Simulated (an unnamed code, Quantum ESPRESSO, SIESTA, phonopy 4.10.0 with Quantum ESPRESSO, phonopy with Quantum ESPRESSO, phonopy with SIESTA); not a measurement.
**Cs3In (Fm-3m): frozen phonons in the unit cell**

Wanted: relaxed cell and Γ modes of Cs3In (Fm-3m), from more than one program.

Method: DFT LDA, scalar-relativistic, plane waves, PseudoDojo norm-conserving pseudopotentials (first level), in Quantum ESPRESSO 7.5.

The structure was built from a prototype and need not be the compound's stable phase.

## (1) The starting structure

It takes space group Fm-3m (No. 225, cubic). The conventional cell has a = 9.373 Å, b = 9.373 Å, c = 9.373 Å, α = 90.00°, β = 90.00°, γ = 90.00°. Nearest to Cs lie 4 Cs at 4.06 Å and 4 In at 4.06 Å. Nearest to Cs lie 8 Cs at 4.06 Å. Nearest to In lie 8 Cs at 4.06 Å. Farther neighbours are not listed.

## (2) A first look

A cheap run with smearing and empty bands tells whether the crystal has a gap, which sets the smearing width and the k meshes later on.

This step: DFT LDA, scalar-relativistic, plane waves, PAW; PAW set soft_1 (unnamed code).

File input.yaml:

```yaml
crystal:
  lattice:
    - [0.0, 4.68644, 4.68644]
    - [4.68644, 0.0, 4.68644]
    - [4.68644, 4.68644, 0.0]
  atoms:
    - { symbol: Cs, position: [0.25, 0.25, 0.25] }
    - { symbol: Cs, position: [0.75, 0.75, 0.75] }
    - { symbol: Cs, position: [0.5, 0.5, 0.5] }
    - { symbol: In, position: [0.0, 0.0, 0.0] }
kpoints:
  mp_grid: { grid: [4, 4, 4] }
hamiltonian:
  xc: lda
  pseudopotentials: { kind: paw, paw: { folder: soft_1 }, xc_functional: pbe }
scf:
  occupations: { method: gaussian, width: 0.1 }
output:
  forces: true
  stress: true
  eigenvalues: true
```

On the command line:

```
> dft run input.yaml --threads 4 --pin off --max-ram 9216MiB --backend cpu --events-out ev --progress --plain --runs-dir out
```

Numbers of over 12 decimals in the logs are rounded to 6 here.

What it wrote:

```text
Engine: dft, x86_64-unknown-linux-gnu
Pseudopotentials: kind: paw
Pseudopotential: Cs, paw, valence charge 9, recommended cutoff 420 eV (normal), soft_1/Cs.paw
Pseudopotential: In, paw, valence charge 13, recommended cutoff 420 eV (normal), soft_1/In.paw
Functional definition: SPW92
  exchange = slater_x
  correlation = pw_c
Crystal: 4 atoms, lattice volume = 205.854 Å³
Basis set: ecut = 420 eV, 4015 PW (Γ)
Bands: 24, of which v1, the nominal top of the filled ones, is band 20 counted from 1 (19 counted from 0)
Symmetry: 48 space group operations
Space group: Fm-3m (ITA 225), of the structure as read, at distance tolerance 5.9e-5 Å
k-points: 8 of 64
Non-local potential: Cs, projectors of the file, l = 0: 3, l = 1: 2, l = 2: 2, l = 3: 2
Non-local potential: In, projectors of the file, l = 0: 2, l = 1: 2, l = 2: 2, l = 3: 1
[...]
E_smearing   = -0.033688  (= −TS)
  E_closure    = -0.000000  (closes the sum)
  Σ components = -21971.983859   (vs F -21971.983859, Δ=0.00e0)
--- Forces (eV/Å), atoms counted from 1 ---
  atom   1  Cs     0.00000000     0.00000000     0.00000000
  atom   2  Cs     0.00000000     0.00000000    -0.00000000
  atom   3  Cs     0.00000000    -0.00000000    -0.00000000
  atom   4  In     0.00000000    -0.00000000     0.00000000
  max |Σ_I F_I| component: 2.78e-17 eV/Å
--- Stress (GPa, compression-positive) ---
       -0.321678      -0.000000      -0.000000
       -0.000000      -0.321678      -0.000000
        0.000000       0.000000      -0.321678
  P = ⅓ Tr σ = -0.3217 GPa (-3.217 kbar)
--- Band table (eV; the first three rows and the last of 8) ---
  k-point 0: bands = [... 16 lower, -3.8246, 0.9128, 5.8671, 5.8671, 5.8671, 6.4638, 6.5076, 6.5076]
  k-point 1: bands = [... 16 lower, -3.8357, 1.1143, 5.1792, 5.7256, 5.7256, 7.2069, 7.2069, 7.7218]
  k-point 2: bands = [... 16 lower, -3.8457, 1.2865, 5.0513, 5.7237, 5.7237, 7.5385, 7.8487, 7.8487]
  k-point 7: bands = [... 16 lower, -3.9061, 1.3095, 5.4941, 5.4941, 6.0980, 6.8009, 7.5759, 7.5759]
[key lines of the parts left out:]
SCF converged after 7 iterations
Free energy (F): -21971.983859 eV
Fermi energy:    5.847474 eV
```

It took 1.6 s on 4 threads of Intel Xeon at 2.70GHz, shared host; peak memory 0.51 GiB.

Worked out from the results:

- pressure: -0.3217 GPa
- volume per atom: 51.46 Å³
- gap on the k-mesh: 0 eV

No gap opens on this mesh, so smearing is kept; the start stands at -0.32 GPa.

## (3) The level's own cell, Quantum ESPRESSO LDA

A level has its own equilibrium cell, which is sought here; levels that aren't relaxed below take the first one's cell. Plane waves with PseudoDojo NC potentials: the basis doesn't move with the atoms and converges with the cutoff.

This step: DFT LDA, scalar-relativistic, plane waves, PseudoDojo norm-conserving pseudopotentials (Quantum ESPRESSO 7.5).

File relax.py:

```python
import os
import numpy as np
from ase.io import read, write
from ase.calculators.espresso import Espresso, EspressoProfile
from ase.constraints import FixSymmetry
from ase.optimize import BFGS
from ase.filters import FrechetCellFilter

def calculator(label):
    return Espresso(profile=EspressoProfile(command='mpirun -n 4 pw.x -nk 4', pseudo_dir=os.path.abspath('pseudo')), directory=label,
                    pseudopotentials={'Cs': 'Cs.upf', 'In': 'In.upf'}, kpts=(8, 8, 8),
                    input_data=dict(ecutwfc=73.0, ecutrho=292.0, occupations='smearing', smearing='fd', degauss=0.00735, conv_thr=1e-10,
                                    mixing_beta=0.7, electron_maxstep=200, tprnfor=True, tstress=True, disk_io='none'))

atoms = read('POSCAR')
atoms.set_constraint(FixSymmetry(atoms, symprec=1e-3))
atoms.calc = calculator('relax')
opt = BFGS(FrechetCellFilter(atoms), trajectory='relax.traj')
if not opt.run(fmax=0.002, steps=80):
    raise RuntimeError('relaxation not converged')
print('cell', atoms.cell.cellpar().round(4), 'volume per atom', round(atoms.get_volume() / len(atoms), 4))
```

File POSCAR:

```
Cs In
 1.0000000000000000
     0.0000000000000000    4.6864400000000002    4.6864400000000002
     4.6864400000000002    0.0000000000000000    4.6864400000000002
     4.6864400000000002    4.6864400000000002    0.0000000000000000
 Cs  In 
   3   1
Direct
  0.2500000000000000  0.2500000000000000  0.2500000000000000
  0.7500000000000000  0.7500000000000000  0.7500000000000000
  0.5000000000000000  0.5000000000000000  0.5000000000000000
  0.0000000000000000  0.0000000000000000 -0.0000000000000000
```

On the command line:

```
> python relax.py
```

What it wrote:

```text
[clock times left out]
Step          Energy          fmax
BFGS:    0    -3715.995564        0.070358
BFGS:    1    -3715.995772        0.068794
BFGS:    2    -3716.000535        0.002878
BFGS:    3    -3716.000541        0.000046
cell [ 6.55  6.55  6.55 60.   60.   60.  ] volume per atom 49.6755
```

Step by step:

| step | energy less that of the first step (eV) | volume (Å³) |
| --- | --- | --- |
| 1 | 0.0000 | 205.85 |
| 2 | -0.0002 | 205.70 |
| 3 | -0.0050 | 198.99 |
| 4 | -0.0050 | 198.70 |

| conventional cell, symmetrised | before | after | change |
| --- | --- | --- | --- |
| a (Å) | 9.373 | 9.263 | -1.2 % |
| b (Å) | 9.373 | 9.263 | -1.2 % |
| c (Å) | 9.373 | 9.263 | -1.2 % |
| volume (Å³/atom) | 51.46 | 49.68 | -3.5 % |

The relaxed structure:

```
Cs In
1.0
     0.00000    4.63153    4.63153
     4.63153    0.00000    4.63153
     4.63153    4.63153    0.00000
Cs In
3 1
Direct
  0.25000 0.25000 0.25000
  0.75000 0.75000 0.75000
  0.50000 0.50000 0.50000
  0.00000 0.00000 0.00000
```

Worked out from the results:

```yaml
volume_per_atom: 49.68 Å³
```

The cutoff is raised for this step, since the stress converges more slowly than the forces and a low one would shrink the cell.

## (4) Displaced cells, Quantum ESPRESSO LDA (own cell)

At the zone centre all cells move alike, so single atoms of the unit cell are moved, by 0.01 Å along the few directions that symmetry leaves unlike.

File forces.py:

```python
import os
import numpy as np
from ase.io import read, write
from ase.calculators.espresso import Espresso, EspressoProfile
from glob import glob

def calculator(label):
    return Espresso(profile=EspressoProfile(command='mpirun -n 4 pw.x -nk 4', pseudo_dir=os.path.abspath('pseudo')), directory=label,
                    pseudopotentials={'Cs': 'Cs.upf', 'In': 'In.upf'}, kpts=(8, 8, 8),
                    input_data=dict(ecutwfc=62.0, ecutrho=248.0, occupations='smearing', smearing='fd', degauss=0.00735, conv_thr=1e-10,
                                    mixing_beta=0.7, electron_maxstep=200, tprnfor=True, tstress=False, disk_io='none'))

forces = []
for name in sorted(glob('POSCAR-*')):
    atoms = read(name, format='vasp')
    atoms.calc = calculator(name.replace('POSCAR', 'disp'))
    forces.append(atoms.get_forces())
    print(name, 'energy', round(atoms.get_potential_energy(), 6), 'eV  largest force', round(float(abs(forces[-1]).max()), 5), 'eV/A', flush=True)
np.save('forces.npy', np.array(forces))
```

File POSCAR:

```
Cs In
 1.0000000000000000
     0.0000000000000000    4.6315255999999980    4.6315255999999989
     4.6315255999999971    0.0000000000000000    4.6315255999999989
     4.6315255999999971    4.6315255999999980    0.0000000000000000
 Cs  In 
   3   1
Direct
  0.2500000000000000  0.2500000000000000  0.2500000000000000
  0.7500000000000000  0.7499999999999999  0.7500000000000001
  0.5000000000000000  0.5000000000000000  0.5000000000000000
  0.0000000000000000 -0.0000000000000000  0.0000000000000000
```

File displace.py:

```python
import phonopy
from phonopy.interface.calculator import read_crystal_structure, write_supercells_with_displacements

cell, info = read_crystal_structure('POSCAR', interface_mode='vasp')
ph = phonopy.Phonopy(cell, supercell_matrix=[1, 1, 1], primitive_matrix='P')
ph.generate_displacements(distance=0.01)
write_supercells_with_displacements('vasp', ph.supercell, ph.supercells_with_displacements)
ph.save('phonopy_disp.yaml')
print(len(ph.supercells_with_displacements), 'displaced supercells of', len(ph.supercell), 'atoms')
```

On the command line:

```
> python displace.py
> python forces.py
```

What it wrote:

```text
POSCAR-001 energy -3715.990748 eV  largest force 0.00694 eV/A
POSCAR-002 energy -3715.990755 eV  largest force 0.00587 eV/A
POSCAR-003 energy -3715.990762 eV  largest force 0.00486 eV/A
```

The largest force components lie between 0.0049 and 0.0069 eV/Å; forces this small want a tight SCF.

## (5) From forces to phonons, Quantum ESPRESSO LDA (own cell)

Forces over shifts give the constants, symmetry fills in the rest, and the drift of the forces is removed so that the acoustic modes vanish at Γ.

File phonons.py:

```python
import numpy as np
import phonopy

ph = phonopy.load('phonopy_disp.yaml', produce_fc=False, is_nac=False)
f = np.load('forces.npy')
ph.forces = f - f.mean(axis=1, keepdims=True)
ph.produce_force_constants()
ph.symmetrize_force_constants()
ph.run_qpoints([[0, 0, 0]])
print('THz', np.round(ph.qpoints.frequencies[0], 3))
ph.set_irreps([0, 0, 0], degeneracy_tolerance=0.05)
ph.show_irreps()
```

On the command line:

```
> python phonons.py
```

What it wrote:

```text
THz [-0.     0.     0.     1.196  1.196  1.196  1.467  1.467  1.467  1.738
  1.738  1.738]

-------------------------------
  Irreducible representations
-------------------------------
q-point: [0. 0. 0.]
Point group: m-3m
Point group at q-point: m-3m

Original rotation matrices:

     1         2         3         4         5         6
 --------  --------  --------  --------  --------  --------
  1  0  0  -1  0  0   1  1  1  -1 -1 -1   0  1  0   0 -1  0
  0  1  0   0 -1  0   0  0 -1   0  0  1   1  0  0  -1  0  0
  0  0  1   0  0 -1  -1  0  0   1  0  0  -1 -1 -1   1  1  1

     7         8         9        10        11        12
 --------  --------  --------  --------  --------  --------
  0  0 -1   0  0  1  -1 -1 -1   1  1  1   0 -1  0   0  1  0
  1  1  1  -1 -1 -1   0  0  1   0  0 -1  -1  0  0   1  0  0
  0 -1  0   0  1  0   0  1  0   0 -1  0   0  0 -1   0  0  1

    13        14        15        16        17        18
 --------  --------  --------  --------  --------  --------
  0  0  1   0  0 -1  -1  0  0   1  0  0   0  0  1   0  0 -1
 -1 -1 -1   1  1  1   0 -1  0   0  1  0   1  0  0  -1  0  0
  1  0  0  -1  0  0   1  1  1  -1 -1 -1   0  1  0   0 -1  0

    19        20        21        22        23        24
 --------  --------  --------  --------  --------  --------
 -1  0  0   1  0  0  -1 -1 -1   1  1  1   0 -1  0   0  1  0
  1  1  1  -1 -1 -1   0  1  0   0 -1  0   0  0 -1   0  0  1
  0  0 -1   0  0  1   1  0  0  -1  0  0   1  1  1  -1 -1 -1

    25        26        27        28        29        30
 --------  --------  --------  --------  --------  --------
  0  1  0   0 -1  0   0  0 -1   0  0  1   1  0  0  -1  0  0
 -1 -1 -1   1  1  1   0 -1  0   0  1  0   0  0  1   0  0 -1
  0  0  1   0  0 -1  -1  0  0   1  0  0  -1 -1 -1   1  1  1

    31        32        33        34        35        36
 --------  --------  --------  --------  --------  --------
  1  1  1  -1 -1 -1   0  1  0   0 -1  0   0  0 -1   0  0  1
[...]
37        38        39        40        41        42
 --------  --------  --------  --------  --------  --------
[...]
43        44        45        46        47        48
 --------  --------  --------  --------  --------  --------
[...]
Transformation matrix:

 0.000  0.500  0.500
 0.500  0.000  0.500
 0.500  0.500  0.000

Rotation matrices after transformation matrix:

     E         i        C4        S4       C4^2       sgh
 --------  --------  --------  --------  --------  --------
[...]
C4        S4       C4^2       sgh       C2        sgd
 --------  --------  --------  --------  --------  --------
[...]
C4^2       sgh       C2        sgd       C3        S6
 --------  --------  --------  --------  --------  --------
[...]
C2        sgd       C3        S6        C4        S4
 --------  --------  --------  --------  --------  --------
[...]
C3        S6        C2        sgd       C3        S6
 --------  --------  --------  --------  --------  --------
[...]
C4        S4        C3        S6        C4        S4
 --------  --------  --------  --------  --------  --------
[...]
0  1  0   0 -1  0   0  0  1   0  0 -1   0  0  1   0  0 -1
  1  0  0  -1  0  0   1  0  0  -1  0  0   0 -1  0   0  1  0

    C3        S6        C2        sgd       C3        S6
 --------  --------  --------  --------  --------  --------
  0 -1  0   0  1  0  -1  0  0   1  0  0   0 -1  0   0  1  0
  0  0  1   0  0 -1   0  0  1   0  0 -1   0  0 -1   0  0  1
 -1  0  0   1  0  0   0  1  0   0 -1  0   1  0  0  -1  0  0

    C2        sgd       C3        S6        C4        S4
 --------  --------  --------  --------  --------  --------
 -1  0  0   1  0  0   0  1  0   0 -1  0   1  0  0  -1  0  0
  0  0 -1   0  0  1   0  0 -1   0  0  1   0  0 -1   0  0  1
  0 -1  0   0  1  0  -1  0  0   1  0  0   0  1  0   0 -1  0

Character table:

  1 (  -0.000): T1u
    ( 3,   0.0) ( 3, 180.0) ( 1,   0.0) ( 1, 180.0) ( 1, 180.0) ( 1,   0.0)
    ( 1,   0.0) ( 1, 180.0) ( 1, 180.0) ( 1,   0.0) ( 1, 180.0) ( 1,   0.0)
    ( 1, 180.0) ( 1,   0.0) ( 1, 180.0) ( 1,   0.0) ( 0,   0.0) ( 0,   0.0)
    ( 1, 180.0) ( 1,   0.0) ( 0,   0.0) ( 0,   0.0) ( 1,   0.0) ( 1, 180.0)
    ( 0,   0.0) ( 0,   0.0) ( 1, 180.0) ( 1,   0.0) ( 0,   0.0) ( 0,   0.0)
    ( 1,   0.0) ( 1, 180.0) ( 0,   0.0) ( 0,   0.0) ( 1,   0.0) ( 1, 180.0)
    ( 0,   0.0) ( 0,   0.0) ( 1, 180.0) ( 1,   0.0) ( 0,   0.0) ( 0,   0.0)
    ( 1, 180.0) ( 1,   0.0) ( 0,   0.0) ( 0,   0.0) ( 1,   0.0) ( 1, 180.0)

  4 (   1.196): T1u
    ( 3,   0.0) ( 3, 180.0) ( 1,   0.0) ( 1, 180.0) ( 1, 180.0) ( 1,   0.0)
    ( 1,   0.0) ( 1, 180.0) ( 1, 180.0) ( 1,   0.0) ( 1, 180.0) ( 1,   0.0)
    ( 1, 180.0) ( 1,   0.0) ( 1, 180.0) ( 1,   0.0) ( 0,   0.0) ( 0,   0.0)
    ( 1, 180.0) ( 1,   0.0) ( 0,   0.0) ( 0,   0.0) ( 1,   0.0) ( 1, 180.0)
    ( 0,   0.0) ( 0,   0.0) ( 1, 180.0) ( 1,   0.0) ( 0,   0.0) ( 0,   0.0)
    ( 1,   0.0) ( 1, 180.0) ( 0,   0.0) ( 0,   0.0) ( 1,   0.0) ( 1, 180.0)
    ( 0,   0.0) ( 0,   0.0) ( 1, 180.0) ( 1,   0.0) ( 0,   0.0) ( 0,   0.0)
    ( 1, 180.0) ( 1,   0.0) ( 0,   0.0) ( 0,   0.0) ( 1,   0.0) ( 1, 180.0)

  7 (   1.467): T2g
[...]
10 (   1.738): T1u
    ( 3,   0.0) ( 3, 180.0) ( 1,   0.0) ( 1, 180.0) ( 1, 180.0) ( 1,   0.0)
    ( 1,   0.0) ( 1, 180.0) ( 1, 180.0) ( 1,   0.0) ( 1, 180.0) ( 1,   0.0)
    ( 1, 180.0) ( 1,   0.0) ( 1, 180.0) ( 1,   0.0) ( 0,   0.0) ( 0,   0.0)
    ( 1, 180.0) ( 1,   0.0) ( 0,   0.0) ( 0,   0.0) ( 1,   0.0) ( 1, 180.0)
    ( 0,   0.0) ( 0,   0.0) ( 1, 180.0) ( 1,   0.0) ( 0,   0.0) ( 0,   0.0)
    ( 1,   0.0) ( 1, 180.0) ( 0,   0.0) ( 0,   0.0) ( 1,   0.0) ( 1, 180.0)
    ( 0,   0.0) ( 0,   0.0) ( 1, 180.0) ( 1,   0.0) ( 0,   0.0) ( 0,   0.0)
    ( 1, 180.0) ( 1,   0.0) ( 0,   0.0) ( 0,   0.0) ( 1,   0.0) ( 1, 180.0)
```

Numbers from this step:

* highest optical zone-centre mode (no LO-TO term): 57.98 cm⁻¹
* lowest optical zone-centre mode: 39.88 cm⁻¹

No LO-TO term; unit eigenvectors of the mass-weighted matrix. The modes at Γ (shares of kinetic energy by element, %):

| mode | frequency (cm⁻¹) | symmetry | Cs % | In % |
| --- | --- | --- | --- | --- |
| 1 | 0.0 | T1u | 78 | 22 |
| 2 | 0.0 | T1u | 78 | 22 |
| 3 | 0.0 | T1u | 78 | 22 |
| 4 | 39.9 | T1u | 45 | 55 |
| 5 | 39.9 | T1u | 45 | 55 |
| 6 | 39.9 | T1u | 45 | 55 |
| 7 | 48.9 | T2g | 100 | 0 |
| 8 | 48.9 | T2g | 100 | 0 |
| 9 | 48.9 | T2g | 100 | 0 |
| 10 | 58.0 | T1u | 78 | 22 |
| 11 | 58.0 | T1u | 78 | 22 |
| 12 | 58.0 | T1u | 78 | 22 |

Displacements in mode 6 (39.9 cm⁻¹), the largest set to 1:
```
Cs1 -0.01  0.00  0.00
Cs2 -0.01  0.00  0.00
Cs3 -0.84  0.02  0.03
In4  1.00 -0.02 -0.04
```

Displacements in mode 11 (58.0 cm⁻¹), the largest set to 1:
```
Cs1  0.00 -0.19 -0.91
Cs2  0.00 -0.19 -0.91
Cs3  0.00  0.21  1.00
In4  0.00  0.19  0.94
```

The lowest optical mode at Γ lies at 40 cm⁻¹.

## (6) The level's own cell, SIESTA LDA DZP

A level has its own equilibrium cell, which is sought here; levels that aren't relaxed below take the first one's cell. Strictly confined atomic orbitals (DZP) keep the basis small; forces then carry an error of the basis and a ripple from the real-space grid.

This step: DFT LDA, numerical atomic orbitals (DZP), PseudoDojo norm-conserving pseudopotentials converted to PSML (SIESTA 5.4.2).

File relax.py:

```python
import os
import numpy as np
from ase.io import read, write
from ase.units import Rydberg
from ase.calculators.siesta import Siesta
from ase.calculators.siesta.parameters import Species
from ase.constraints import FixSymmetry
from ase.optimize import BFGS
from ase.filters import FrechetCellFilter

def calculator(label):
    return Siesta(label='siesta', directory=label, command='mpirun -n 4 siesta < PREFIX.fdf > PREFIX.out', xc='PW92', basis_set='DZP',
                  energy_shift=0.005 * Rydberg, mesh_cutoff=800 * Rydberg, spin='non-polarized', pseudo_path=os.path.abspath('pseudo'), symlink_pseudos=True,
                  species=[Species(symbol=e, basis_set='DZP', pseudopotential=e + '.psml') for e in ['Cs', 'In']],
                  fdf_arguments={'kgrid.MonkhorstPack': ['8 0 0 0.0', '0 8 0 0.0', '0 0 8 0.0'], 'SCF.DM.Tolerance': 1e-6, 'MaxSCFIterations': 200, 'SCF.MustConverge': True,
                                 'ElectronicTemperature': '0.1 eV', 'SCF.Mixer.Weight': 0.2, 'SCF.Mixer.History': 8, 'Diag.ParallelOverK': True,
                                 'Grid.CellSampling': ['0.5 0.5 0.0', '0.5 0.0 0.5', '0.0 0.5 0.5']})

atoms = read('POSCAR')
atoms.set_constraint(FixSymmetry(atoms, symprec=1e-3))
atoms.calc = calculator('relax')
opt = BFGS(FrechetCellFilter(atoms), trajectory='relax.traj')
if not opt.run(fmax=0.002, steps=80):
    raise RuntimeError('relaxation not converged')
print('cell', atoms.cell.cellpar().round(4), 'volume per atom', round(atoms.get_volume() / len(atoms), 4))
```

POSCAR is that of step 4.

On the command line:

```
> python relax.py
```

What it wrote:

```text
[clock times left out]
Step          Energy          fmax
BFGS:    0    -3713.376299        0.524031
BFGS:    1    -3713.387785        0.501308
BFGS:    2    -3713.546499        0.189828
BFGS:    3    -3713.585607        0.072020
BFGS:    4    -3713.591795        0.002996
BFGS:    5    -3713.591814        0.000029
cell [ 7.1175  7.1175  7.1175 60.     60.     60.    ] volume per atom 63.7389
```

Relaxation path:

| step | energy less that of the first step (eV) | volume (Å³) |
| --- | --- | --- |
| 1 | 0.0000 | 198.70 |
| 2 | -0.0115 | 199.82 |
| 3 | -0.1702 | 226.17 |
| 4 | -0.2093 | 243.91 |
| 5 | -0.2155 | 255.43 |
| 6 | -0.2155 | 254.96 |

| conventional cell, symmetrised | before | after | change |
| --- | --- | --- | --- |
| a (Å) | 9.263 | 10.066 | +8.7 % |
| b (Å) | 9.263 | 10.066 | +8.7 % |
| c (Å) | 9.263 | 10.066 | +8.7 % |
| volume (Å³/atom) | 49.68 | 63.74 | +28.3 % |

The relaxed structure:

```
CELL_PARAMETERS angstrom
0.00000 5.03282 5.03282
5.03282 0.00000 5.03282
5.03282 5.03282 0.00000
ATOMIC_POSITIONS crystal
Cs 0.25000 0.25000 0.25000
Cs 0.75000 0.75000 0.75000
Cs 0.50000 0.50000 0.50000
In 0.00000 0.00000 0.00000
```

Worked out from the results:

| Property | Result |
| --- | --- |
| volume per atom | 63.74 Å³ |

Its volume is 28.3 % above that of the first level, more than one functional should allow: the basis or the potentials of one of the two are at fault.

(Continued in part 2 of 2.)

[Host names and launcher messages were left out of these logs when they were recorded.]

[Logs are printed without paths, hosts, clocks, repeated set-up lines and the standing remarks that a program may print on its own settings, such as how far it seeks lower states.]

[Hosts, paths, dates, database ids (printed as entryN), source tags and the programs' standing remarks are cut or masked in the printed files.]
